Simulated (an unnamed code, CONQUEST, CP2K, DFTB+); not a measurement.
# Which run comes nearest? Random packing of Li46Al54 (at. %) (90 atoms)

Density of this cell: 1.52 g/cm³. The cell holds 90 atoms: 41 Li and 49 Al. Cell: a = 12.065 Å, b = 12.065 Å, c = 12.065 Å, α = 90.0°, β = 90.0°, γ = 90.0°. 90 atoms (41 Li, 49 Al) packed at random in a cube at 1.52 g/cm³ and pushed apart as soft spheres; a start for melting by ab initio MD, not an equilibrated structure. Then every atom was moved at random, 0.05 Å r.m.s. a Cartesian component.

Geometry: as built.

The reference, a calculation:

```
method                 : Kohn-Sham DFT, PBE, PAW, plane waves (unnamed code); cutoff 420 eV, Γ point, fermi-dirac smearing of 0.05 eV; PAW set soft_2
r.m.s. force component : 1.118 eV/Å
longest force          : 4.855 eV/Å
pressure               : 4.808 GPa
SCF cycles             : 9
time                   : 4.4 s on 4 threads of AMD EPYC 9R45, shared host
CPU time               : 16 s
```

Q: Estimate the differences from the reference.
- CONQUEST PBE, grid 80 Ha (CONQUEST 1.3; 2 MPI ranks)
- CP2K PBE+D3(BJ), DZVP-MOLOPT-SR, 800/50 Ry, diagonalisation (CP2K 2026.2; 2 threads)
- CP2K PBE, DZVP-MOLOPT-SR, 800/50 Ry, diagonalisation (CP2K 2026.2; 2 threads)
- CP2K PBE, SZV-MOLOPT-SR, 800/50 Ry, diagonalisation (CP2K 2026.2; 1 thread)

Differences are against the plane-wave reference, forces as r.m.s. over components; share is that over the reference's r.m.s. force, slope the least-squares factor from reference forces to these. Total energies of different programs have different zeros and aren't compared.

```tsv
run	Δ force, r.m.s. (meV/Å)	share (%)	slope	Δ pressure (GPa)	cores	CPU time	memory (GiB)
reference	-	-	-	-	4	16 s	1.6
CONQUEST PBE, grid 80 Ha	46.1	4.13	1.021	0.612	2	-	-
CP2K PBE+D3(BJ), DZVP-MOLOPT-SR, 800/50 Ry, diagonalisation	27.3	2.44	0.998	-1.78	2	-	-
CP2K PBE, DZVP-MOLOPT-SR, 800/50 Ry, diagonalisation	25.5	2.28	0.998	0.141	2	-	-
CP2K PBE, SZV-MOLOPT-SR, 800/50 Ry, diagonalisation (coarse)	237	21.2	1.064	3.46	1	-	-
```

Rows marked coarse were listed beforehand as settings not expected to be converged; some can still land near the reference.

CPU time is summed over cores on a shared host, where runs went side by side, so it is rough.

The PBE runs in local orbitals, coarse settings apart, differ by 2.3 % (CP2K PBE, DZVP-MOLOPT-SR, 800/50 Ry, diagonalisation) to 4.1 % (CONQUEST PBE, grid 80 Ha); basis, grid and potentials can all enter. Rows with another functional or a dispersion term differ by 2.4 % (CP2K PBE+D3(BJ), DZVP-MOLOPT-SR, 800/50 Ry, diagonalisation), which mixes the change of model with differences of basis and potentials. Runs with settings chosen to be coarse differ by 21 % (CP2K PBE, SZV-MOLOPT-SR, 800/50 Ry, diagonalisation), their programs' other errors included. The electronic-structure runs sample only Γ, in a cell whose shortest periodic width is 12 Å, which is coarse for a cell with partly filled levels.

[Logs are printed without paths, hosts, clocks, repeated set-up lines and the standing remarks that a program may print on its own settings, such as how far it seeks lower states.]

[Hosts, paths, dates, database ids (printed as entryN), source tags and the programs' standing remarks are cut or masked in the printed files.]
